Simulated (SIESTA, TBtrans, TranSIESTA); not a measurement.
# 7 atomic layers of Si(001), Si-terminated, between Al(100) leads (relaxed at zero bias, lead layers held): electron transport, part 2 of 4

Aim: how much does the transmission of 7 atomic layers of Si(001), Si-terminated, between Al(100) leads (relaxed at zero bias, lead layers held) hang on the level of theory, and what does each level cost? The current runs along the third cell vector; the first and last atoms are layers of the leads.

SIESTA 5.4.2, TranSIESTA 5.4.2 and TBtrans 5.4.2; PBE, numerical atomic orbitals (DZP), PseudoDojo norm-conserving files converted to PSML; other levels are named step by step (the session's first sound run).

So far. Step 2 (Relaxing the channel): The path lists 10 of the run's 11 geometries; the energy of the last one is missing from the table. From the first geometry to the last the energy changes by -1.04 eV. Step 3 (One principal layer of the lead): SIESTA lists orbital radii in bohr. The longest on the lead's atoms, 7.97 bohr, is 4.22 Å, so two such orbitals overlap up to 8.43 Å; the nearest atoms of layers two apart are 10.30 Å apart.

## Step 4: The junction at zero bias

This step: PBE, numerical atomic orbitals (DZP), PseudoDojo norm-conserving files converted to PSML; open system by non-equilibrium Green functions (TranSIESTA 5.4.2).

System of this step: 7 atomic layers of Si(001), Si-terminated, between Al(100) leads as built, then relaxed. The cell holds 33 atoms: 26 Al and 7 Si. Its edges and angles: a = 4.040 Å, b = 4.040 Å, c = 34.708 Å, α = 90.0°, β = 90.0°, γ = 90.0°. Regions: left electrode layer, 8 atoms (8 Al); scattering region, 17 atoms (10 Al and 7 Si); right electrode layer, 8 atoms (8 Al). The structure's axis is c.

The scattering region is made self-consistent with the leads attached; the density comes from a contour in the complex plane, and the charge is free to flow in or out.

Contents of DEV.fdf:

```
SystemLabel DEV
NumberOfAtoms 33
NumberOfSpecies 2
%block ChemicalSpeciesLabel
  1 13 Al
  2 14 Si
%endblock ChemicalSpeciesLabel
LatticeConstant 1.0 Ang
%block LatticeVectors
  4.040000 0.000000 0.000000
  0.000000 4.040000 0.000000
  0.000000 0.000000 34.708367
%endblock LatticeVectors
AtomicCoordinatesFormat Ang
%block AtomicCoordinatesAndAtomicSpecies
  0.000000 0.000000 1.010000 1
  2.020000 2.020000 1.010000 1
  2.020000 0.000000 3.030000 1
  0.000000 2.020000 3.030000 1
  0.000000 0.000000 5.050000 1
  2.020000 2.020000 5.050000 1
  2.020000 0.000000 7.070000 1
  0.000000 2.020000 7.070000 1
  0.000000 0.000000 8.941647 1
  2.020000 2.020000 9.031319 1
  2.020000 0.000000 10.886486 1
  -0.000000 2.020000 10.996257 1
  0.000000 0.000000 12.569575 2
  2.020000 -0.000000 13.831498 2
  2.020000 2.020000 15.084731 2
  0.000000 2.020000 16.345597 2
  0.000000 -0.000000 17.606912 2
  2.020000 0.000000 18.861696 2
  2.020000 2.020000 20.126554 2
  2.020000 0.000000 21.810282 1
  -0.000000 2.020000 21.700778 1
  0.000000 -0.000000 23.675303 1
  2.020000 2.020000 23.771045 1
  2.020000 0.000000 25.659926 1
  0.000000 2.020000 25.683565 1
  0.000000 0.000000 27.638367 1
  2.020000 2.020000 27.638367 1
  2.020000 0.000000 29.658367 1
  0.000000 2.020000 29.658367 1
  0.000000 0.000000 31.678367 1
  2.020000 2.020000 31.678367 1
  2.020000 0.000000 33.698367 1
  0.000000 2.020000 33.698367 1
%endblock AtomicCoordinatesAndAtomicSpecies
XC.Functional GGA
XC.Authors PBE
PAO.BasisSize DZP
PAO.EnergyShift 0.01 Ry
PAO.SplitNorm 0.15
Mesh.Cutoff 250 Ry
ElectronicTemperature 300 K
Spin non-polarized
MaxSCFIterations 200
SCF.MustConverge true
SCF.DM.Tolerance 0.002
SCF.H.Tolerance 0.03 eV
TS.SCF.DM.Tolerance 0.0001
TS.SCF.H.Tolerance 2.205e-04 Ry
SCF.Mixer.Method Pulay
SCF.Mixer.Weight 0.05
SCF.Mixer.History 10
WriteMullikenPop 1
%block kgrid.MonkhorstPack
  6 0 0 0.0
  0 6 0 0.0
  0 0 2 0.0
%endblock kgrid.MonkhorstPack
%block TS.Elecs
  Left
  Right
%endblock TS.Elecs
%block TS.Elec.Left
  HS ELEC.TSHS
  DM-init bulk
  chemical-potential Left
  semi-inf-direction -A3
  electrode-position 1
  bulk true
  Eta 0.0001 eV
  Out-of-core true
  tbt.Out-of-core false
%endblock TS.Elec.Left
%block TS.Elec.Right
  HS ELEC.TSHS
  DM-init bulk
  chemical-potential Right
  semi-inf-direction +A3
  electrode-position end -1
  bulk true
  Eta 0.0001 eV
  Out-of-core true
  tbt.Out-of-core false
%endblock TS.Elec.Right
%block TS.ChemPots
  Left
  Right
%endblock TS.ChemPots
%block TS.ChemPot.Left
  mu V/2
  contour.eq
    begin
      C-Left
      T-Left
    end
%endblock TS.ChemPot.Left
%block TS.Contour.C-Left
  part circle
  from -30.0 eV + V/2 to -10 kT + V/2
  points 25
  method g-legendre
%endblock TS.Contour.C-Left
%block TS.Contour.T-Left
  part tail
  from prev to inf
  points 10
  method g-fermi
%endblock TS.Contour.T-Left
%block TS.ChemPot.Right
  mu -V/2
  contour.eq
    begin
      C-Right
      T-Right
    end
%endblock TS.ChemPot.Right
%block TS.Contour.C-Right
  part circle
  from -30.0 eV - V/2 to -10 kT - V/2
  points 25
  method g-legendre
%endblock TS.Contour.C-Right
%block TS.Contour.T-Right
  part tail
  from prev to inf
  points 10
  method g-fermi
%endblock TS.Contour.T-Right
TS.Elecs.Neglect.Principal true
TS.Contours.Eq.Pole 2.5 eV
%block TS.Contours.nEq
  neq
%endblock TS.Contours.nEq
%block TS.Contour.nEq.neq
  part line
  from -|V|/2 - 5 kT to |V|/2 + 5 kT
  delta 0.02 eV
  method mid-rule
%endblock TS.Contour.nEq.neq
Diag.ParallelOverK true
SaveElectrostaticPotential true
DM.UseSaveDM true
SolutionMethod transiesta
TS.Voltage 0 eV
TS.SCF.dQ.Converge false
TS.Contours.nEq.Eta 0.005 eV
```

On the command line:

```
$ OMP_NUM_THREADS=1 mpirun -n 4 siesta DEV.fdf > dzp.scf0.out
```

The log of the run:

```text
[set-up: chosen lines alone; mixer, timer, moment and ruler lines and repeats of a warning are left out throughout]
                           *  WELCOME TO SIESTA  *
reinit: Reading from file DEV.fdf
reinit: System Label: DEV
# WARNING: This information might be incomplete!
siesta: System type = bulk
initatomlists: Number of atoms, orbitals, and projectors:     33   429   594
redata: Spin configuration                          = none
redata: Mesh Cutoff                                 =   250.0000 Ry
redata: Max. number of SCF Iter                     =      200
Total number of electrons:   106.000000
siesta: k-grid: Number of k-points = 46
Electrode: Left has very few k-points in the semi-infinite direction, at least 20 is recommended.
ts: Voltage                                         =    0.0000 Volts
ts: Electronic temperature                          =  300.000000 K
ts: Solution method                                 =    BTD
ts:           >> Electrodes <<
ts: >> Left
ts:   Semi-infinite direction for electrode         = negative wrt. E3
ts:   Chemical shift                                =    0.000000 eV
ts:   Electronic temperature                        =  300.000000 K
ts:   Bulk H, S in electrode region                 =    T
ts: >> Right
ts:   Semi-infinite direction for electrode         = positive wrt. E3
ts:   Chemical shift                                =    0.000000 eV
ts:   Electronic temperature                        =  300.000000 K
ts:   Bulk H, S in electrode region                 =    T
ts:            >> Residual contour <<
ts:    Number of poles                              =   16
ts:          >> Equilibrium contour <<
 Left principal cell is perfect!
 Right principal cell is perfect!
Attempting to read DM, EDM from TSDE file... Failed...
Attempting to read DM from file... Failed...
transiesta: Initialization run using siesta
InitMesh: MESH = 40 x 40 x 360 = 576000
InitMesh: Mesh cutoff (required, used) =   250.000   270.931 Ry
[...]
iscf     Eharris(eV)        E_KS(eV)     FreeEng(eV)     dDmax    Ef(eV) dHmax(eV)
   scf:    1    -2339.192859    -2433.969320    -2433.991573  1.760191 -4.589186 30.929032
   scf:    2    -2116.048396    -2347.368346    -2347.391883  0.041515 -5.157956116.768868
   scf:    3    -2452.561646    -2440.380157    -2440.405054  0.025636 -4.671854  6.832548
   scf:    4    -2440.511057    -2440.798929    -2440.822825  0.004930 -4.665169  2.835756
   scf:    5    -2440.751063    -2440.816962    -2440.840866  0.001357 -4.670387  2.770558
   scf:    6    -2440.911842    -2440.880392    -2440.904342  0.003754 -4.704891  1.002473
   scf:    7    -2440.932064    -2440.914221    -2440.938186  0.008406 -4.758662  0.501464
   scf:    8    -2440.927517    -2440.924219    -2440.948021  0.003789 -4.777953  0.571591
   scf:    9    -2440.719736    -2440.854813    -2440.878155  0.009413 -4.835558  3.695751
   scf:   10    -2440.916441    -2440.934402    -2440.958095  0.002417 -4.866695  0.361530
   scf:   11    -2440.924806    -2440.930691    -2440.954394  0.002678 -4.890186  0.952704
   scf:   12    -2440.939358    -2440.936376    -2440.959993  0.001325 -4.898567  0.321132
[... 48 further cycles ...]
ts-scf:   48    -2957.712332    -2957.728478    -2957.728478  0.000325 -4.904966  0.030734
ts-q:         D        E1        C1        E2        C2         dQ
ts-q:    56.004    21.608     2.073    21.608     2.300 -0.158E-01
ts-scf:   49    -2957.710641    -2957.719693    -2957.719693  0.000196 -4.904966  0.005272
ts-q:    56.004    21.608     2.073    21.608     2.300 -0.154E-01
ts-scf:   50    -2957.726125    -2957.722857    -2957.722857  0.000067 -4.904966  0.007704
ts-q:    56.004    21.608     2.073    21.608     2.300 -0.152E-01
ts-scf:   51    -2957.726859    -2957.724829    -2957.724829  0.000089 -4.904966  0.013210
ts-q:    56.004    21.608     2.073    21.608     2.300 -0.153E-01
ts-scf:   52    -2957.724033    -2957.724437    -2957.724437  0.000042 -4.904966  0.015161
ts-q:    56.004    21.608     2.073    21.608     2.300 -0.155E-01
ts-scf:   53    -2957.716705    -2957.720612    -2957.720612  0.000226 -4.904966  0.003253
ts-q:    56.004    21.608     2.073    21.608     2.300 -0.153E-01
ts-scf:   54    -2957.724735    -2957.722642    -2957.722642  0.000059 -4.904966  0.010340
ts-q:    56.004    21.608     2.073    21.608     2.300 -0.154E-01
ts-scf:   55    -2957.722074    -2957.722363    -2957.722363  0.000021 -4.904966  0.009188
ts-q:    56.004    21.608     2.073    21.608     2.300 -0.153E-01
ts-scf:   56    -2957.722653    -2957.722503    -2957.722503  0.000085 -4.904966  0.008769
ts-q:    56.004    21.608     2.073    21.608     2.300 -0.156E-01
ts-scf:   57    -2957.716980    -2957.719780    -2957.719780  0.000114 -4.904966  0.003795
ts-q:    56.003    21.608     2.073    21.608     2.300 -0.156E-01
ts-scf:   58    -2957.718139    -2957.718973    -2957.718973  0.000111 -4.904966  0.003755
ts-q:    56.004    21.608     2.073    21.608     2.300 -0.157E-01
ts-scf:   59    -2957.717066    -2957.718032    -2957.718032  0.000059 -4.904966  0.000895
SCF Convergence by DM+H criterion
max |DM_out - DM_in|         :     0.0000593142
max |H_out - H_in|      (eV) :     0.0008947411
     Q(TS) - Q(dev)          :    -0.0157290760
SCF cycle converged after 59 iterations
[...]
siesta: E_KS(eV) =            -2442.4729
[...]
Max    0.721598    constrained
[...]
Max    0.721598    constrained
[...]
transiesta: Charge distribution, target =    106.00000
Total charge                  [Q]  :    105.98427
Device                        [D]  :     56.00351
Left                          [E1] :    21.60762
Left                 / device [C1] :     2.07299
Right                         [E2] :    21.60762
Right                / device [C2] :     2.30015
Other                         [O]  :      2.39238
Excess charge                [dQ]  : -1.57291E-02
[...]
siesta: Final energy (eV):
siesta:  Band Struct. =   -1020.568055
siesta:       Kinetic =     892.329723
siesta:       Hartree =      55.193056
siesta:         Edftu =       0.000000
siesta:       Eso     =       0.000000
siesta:    Ext. field =       0.000000
siesta:         Exch. =    -912.611382
siesta:         Corr. =    -148.506849
siesta:     Bulk bias =       0.000000
siesta:   Exch.-corr. =   -1061.118230
siesta:  Ion-electron =    -947.383099
siesta:       Ion-ion =   -1381.494310
siesta:       Ekinion =       0.000000
siesta: D3 dispersion =       0.000000
siesta:         Total =   -2442.472861
ts:         E-dN  =       0.000000
ts:     Band Stru =    -596.775472
ts:       Kinetic =     537.348678
ts:      Ion-elec =   -1107.647226
ts:         Total =   -2957.718032
siesta:         Fermi =      -4.904966
[...]
WARNING: BASIS_ENTHALPY and BASIS_HARRIS_ENTHALPY files are deprecated. They will be removed in future releases.
[...]
Job completed
Job completed
```

Wall time 8.6 min (4 MPI ranks of Arm Neoverse V2, shared host); peak memory 1.7 GiB.

Numbers from this step:

| Property | Result |
| --- | --- |
| orbitals | 429 |
| excess charge of the open region | -0.0157 e |

The open region is not held to a fixed charge; it ends 0.016 electron under neutrality, which is small.

## Step 5: Transmission at zero bias

This step: PBE, numerical atomic orbitals (DZP), PseudoDojo norm-conserving files converted to PSML; open system by non-equilibrium Green functions (TBtrans 5.4.2).

With the Hamiltonian fixed, the transmission follows on an energy grid along the real axis; no further self-consistency is needed.

Contents of TBT.fdf:

```
TS.Voltage 0 eV
%block TBT.k
  12 0 0 0.0
  0 12 0 0.0
  0 0 1 0.0
%endblock TBT.k
%block TBT.Contour.line
  from -0.62 eV to 0.62 eV
  delta 0.04 eV
  method mid-rule
%endblock TBT.Contour.line
TBT.T.Bulk true
TBT.DOS.Gf true
TBT.T.Eig 0
TBT.Elecs.Eta 0.0001 eV
%include DEV.fdf
```

On the command line:

```
$ OMP_NUM_THREADS=1 mpirun -n 4 tbtrans TBT.fdf > dzp.tbt0.out
```

The log of the run:

```text
[set-up: chosen lines alone; mixer, timer, moment and ruler lines and repeats of a warning are left out throughout]
                           *  WELCOME TO TBtrans  *
reinit: Reading from file TBT.fdf
reinit: System Label: DEV
tbt: Number of transport k-points = 74
tbt: Electronic temperature (reference)             =  300.0000 K
tbt: No applied bias
tbt:           >> Electrodes <<
tbt: >> Left
tbt:   Chemical shift                               =    0.000000 eV
tbt:   Electronic temperature                       =  300.000000 K
tbt:   Electrode self-energy imaginary Eta          =  0.1000E-03 eV
tbt: >> Right
tbt:   Chemical shift                               =    0.000000 eV
tbt:   Electronic temperature                       =  300.000000 K
tbt:   Electrode self-energy imaginary Eta          =  0.1000E-03 eV
ts:              >> TBtrans contour <<
 Left principal cell is perfect!
 Right principal cell is perfect!
Region (17): [A]-device
  [ 9 -- 25 ]
  [ 1 -- 8 ]
  [ 9 -- 15 ]
  [ 26 -- 33 ]
  [ 19 -- 25 ]
Region (3): [TRI] device region
tbt: [memory] sum of electrode and sparse: 23.190 MB
tbt: Estimated file size of DEV.TBT.nc: 3.789 MB
[...]
Currents (ensure entire Fermi function window):
Left -> Right, V [V] / I [A]:  0.00000     V /  0.00000     A
Left -> Right, V [V] / P [W]:  0.00000     V /  0.00000     W
```

The job ended after 72 s (4 MPI ranks; peak memory 0.26 GiB).

This step gave:

```
transmission at the Fermi level : 0.2814
open channels of the lead       : 3.173
conductance                     : 0.2864 G₀
conductance per area            : 1.36e14 S/m²
```

One spin. Transmission against energy, zero at the Fermi level:

| energy (eV) | transmission |
| --- | --- |
| -0.600 | 0.283 |
| -0.560 | 0.248 |
| -0.480 | 0.245 |
| -0.440 | 0.243 |
| -0.360 | 0.240 |
| -0.320 | 0.255 |
| -0.240 | 0.273 |
| -0.200 | 0.274 |
| -0.160 | 0.278 |
| -0.080 | 0.291 |
| -0.040 | 0.286 |
| 0.000 | 0.281 |
| 0.040 | 0.291 |
| 0.080 | 0.292 |
| 0.160 | 0.294 |
| 0.200 | 0.319 |
| 0.240 | 0.346 |
| 0.320 | 0.421 |
| 0.360 | 0.397 |
| 0.440 | 0.406 |
| 0.480 | 0.444 |
| 0.560 | 0.450 |
| 0.600 | 0.452 |

At the mean Fermi level; k in fractions of b1, b2. Transmission by k, the first 40 of 74 rows:

| k1 | k2 | weight | t |
| --- | --- | --- | --- |
| -0.4167 | 0 | 0.01389 | 0.04599 |
| -0.3333 | 0 | 0.01389 | 0.4333 |
| -0.25 | 0 | 0.01389 | 0.5559 |
| -0.1667 | 0 | 0.01389 | 0.6423 |
| -0.08333 | 0 | 0.01389 | 1.48 |
| 0 | 0 | 0.006944 | 1.555 |
| 0.5 | 0 | 0.006944 | 0.001191 |
| -0.4167 | 0.08333 | 0.01389 | 0.01988 |
| -0.3333 | 0.08333 | 0.01389 | 0.1639 |
| -0.25 | 0.08333 | 0.01389 | 0.06698 |
| -0.1667 | 0.08333 | 0.01389 | 0.09198 |
| -0.08333 | 0.08333 | 0.01389 | 0.6224 |
| 0 | 0.08333 | 0.01389 | 1.444 |
| 0.08333 | 0.08333 | 0.01389 | 0.6224 |
| 0.1667 | 0.08333 | 0.01389 | 0.09198 |
| 0.25 | 0.08333 | 0.01389 | 0.06698 |
| 0.3333 | 0.08333 | 0.01389 | 0.1639 |
| 0.4167 | 0.08333 | 0.01389 | 0.01988 |
| 0.5 | 0.08333 | 0.01389 | 0.003914 |
| -0.4167 | 0.1667 | 0.01389 | 0.1781 |
| -0.3333 | 0.1667 | 0.01389 | 0.1283 |
| -0.25 | 0.1667 | 0.01389 | 0.2161 |
| -0.1667 | 0.1667 | 0.01389 | 0.2319 |
| -0.08333 | 0.1667 | 0.01389 | 0.08748 |
| 0 | 0.1667 | 0.01389 | 0.6056 |
| 0.08333 | 0.1667 | 0.01389 | 0.08748 |
| 0.1667 | 0.1667 | 0.01389 | 0.2319 |
| 0.25 | 0.1667 | 0.01389 | 0.2161 |
| 0.3333 | 0.1667 | 0.01389 | 0.1283 |
| 0.4167 | 0.1667 | 0.01389 | 0.1781 |
| 0.5 | 0.1667 | 0.01389 | 0.1015 |
| -0.4167 | 0.25 | 0.01389 | 0.154 |
| -0.3333 | 0.25 | 0.01389 | 0.276 |
| -0.25 | 0.25 | 0.01389 | 0.2087 |
| -0.1667 | 0.25 | 0.01389 | 0.2262 |
| -0.08333 | 0.25 | 0.01389 | 0.06013 |
| 0 | 0.25 | 0.01389 | 0.5292 |
| 0.08333 | 0.25 | 0.01389 | 0.06013 |
| 0.1667 | 0.25 | 0.01389 | 0.2262 |
| 0.25 | 0.25 | 0.01389 | 0.2087 |

Mulliken DOS an atom, one spin over height of the atomic layer and energy from the Fermi level.

Ten even steps from '_' (0.061 states/eV) to '@' (0.282 states/eV), each cell a mean:
```
++****++--::--++****++==
++****++--::--++******==
++####**--::==%%@@@@##**
++##%%**::..::++%%**++==
++####++::..::++##**++==
++##%%**::..::**%%##**++
++****++::..::==****++==
++**++==......==****++==
++**++==..__..==++**++==
++**++--..__..--++****++
++**++--..__..==++****++
++**++--____..--==++**++
++**==--..__..::==++**++
==++++--..__..--++++**++
==**++--______--++++++==
==**++--______--++++++==
++****--______--****++==
==++++::______::++++++==
==++==::______::==++**==
==++==::______::==++++--
==++++::______::==++++==
++++++::______::==++++==
```
Columns: height of the atomic layer (Å) from 8.99 to 25.7 (not evenly spaced); rows upwards: energy from the Fermi level (eV) from -0.6 to 0.6.

One spin. The open channels of the lead by energy, zero at the Fermi level:

| energy (eV) | open channels of the lead |
| --- | --- |
| -0.600 | 3.06 |
| -0.560 | 3.01 |
| -0.480 | 3.01 |
| -0.440 | 3.01 |
| -0.360 | 3.12 |
| -0.320 | 3.14 |
| -0.240 | 3.20 |
| -0.200 | 3.26 |
| -0.160 | 3.26 |
| -0.080 | 3.31 |
| -0.040 | 3.31 |
| 0.000 | 3.17 |
| 0.040 | 3.23 |
| 0.080 | 3.23 |
| 0.160 | 3.13 |
| 0.200 | 3.13 |
| 0.240 | 3.13 |
| 0.320 | 3.35 |
| 0.360 | 3.35 |
| 0.440 | 3.30 |
| 0.480 | 3.33 |
| 0.560 | 3.55 |
| 0.600 | 3.66 |

One spin; device region. Table of density of states, device by energy, zero at the Fermi level; read off at these points:

| energy (eV) | density of states, device (states/eV) |
| --- | --- |
| -0.600 | 2.59 |
| -0.560 | 2.58 |
| -0.480 | 2.48 |
| -0.440 | 2.45 |
| -0.360 | 2.56 |
| -0.320 | 2.84 |
| -0.240 | 2.69 |
| -0.200 | 2.68 |
| -0.160 | 2.67 |
| -0.080 | 2.77 |
| -0.040 | 2.68 |
| 0.000 | 2.82 |
| 0.040 | 2.85 |
| 0.080 | 2.84 |
| 0.160 | 2.81 |
| 0.200 | 2.85 |
| 0.240 | 2.86 |
| 0.320 | 3.47 |
| 0.360 | 3.05 |
| 0.440 | 3.28 |
| 0.480 | 3.76 |
| 0.560 | 3.02 |
| 0.600 | 3.01 |

The conductance is 0.286 G0. By hand: With G0 = 2e²/h = 77.48 µS, G = 0.286 × 77.48 µS = 22.2 µS, a resistance of 45.1 kΩ a cell. Per area that is a resistance of 0.00736 Ω µm², or 6.70 fΩ m² once the contact resistance of the lead's 3.234 channels (thermal mean) is taken off.

## Step 6: Self-consistent junction, 0 V, case periodic cell

This step: PBE, numerical atomic orbitals (DZP), PseudoDojo norm-conserving files converted to PSML; periodic run of the junction (SIESTA 5.4.2).

Changed here: periodic cell. A periodic run needs no contour and no self-energies in its cycle; at zero bias it agrees with the open one where the leads screen well.

Edit DEV.fdf of step 4 so:

```diff
@@ -59,6 +59,4 @@
 SCF.MustConverge true
-SCF.DM.Tolerance 0.002
-SCF.H.Tolerance 0.03 eV
-TS.SCF.DM.Tolerance 0.0001
-TS.SCF.H.Tolerance 2.205e-04 Ry
+SCF.DM.Tolerance 0.0001
+SCF.H.Tolerance 0.001 eV
 SCF.Mixer.Method Pulay
@@ -156,5 +154,3 @@
 DM.UseSaveDM true
-SolutionMethod transiesta
-TS.Voltage 0 eV
-TS.SCF.dQ.Converge false
-TS.Contours.nEq.Eta 0.005 eV
+SolutionMethod diagon
+TS.HS.Save true
```

On the command line:

```
$ OMP_NUM_THREADS=1 mpirun -n 4 siesta DEV.fdf > periodic.scf0.out
```

The log of the run:

```text
[...]
initatomlists: Number of atoms, orbitals, and projectors:     33   429   594
siesta: k-grid: Number of k-points = 46
Attempting to read DM from file... Failed...
InitMesh: MESH = 40 x 40 x 360 = 576000
[...]
iscf     Eharris(eV)        E_KS(eV)     FreeEng(eV)     dDmax    Ef(eV) dHmax(eV)
[...]
scf:   16    -2440.937243    -2440.937207    -2440.960774  0.000350 -4.565647  0.004146
   scf:   17    -2440.937292    -2440.937250    -2440.960802  0.000555 -4.565992  0.002930
   scf:   18    -2440.937272    -2440.937261    -2440.960807  0.000210 -4.566127  0.001524
   scf:   19    -2440.937271    -2440.937266    -2440.960808  0.000077 -4.566190  0.000861
[...]
SCF Convergence by DM+H criterion
max |DM_out - DM_in|         :     0.0000773194
max |H_out - H_in|      (eV) :     0.0008612080
SCF cycle converged after 19 iterations
siesta:         Total =   -2440.937266
siesta:         Fermi =      -4.566190
Job completed
```

It took 2.2 min on 4 MPI ranks; peak memory 1.7 GiB.

Counted from each run's Fermi level, the end layer's on-site energies lie 0.029 eV from those of the bulk electrode, a small step on average.

(Continued in part 3 of 4.)

[Logs are printed without paths, hosts, clocks, repeated set-up lines and the standing remarks that a program may print on its own settings, such as how far it seeks lower states.]

[Hosts, paths, dates, database ids (printed as entryN), source tags and the programs' standing remarks are cut or masked in the printed files.]

[The hand estimate by Mott's formula is printed only where it lies within 25 % of the full integral.]
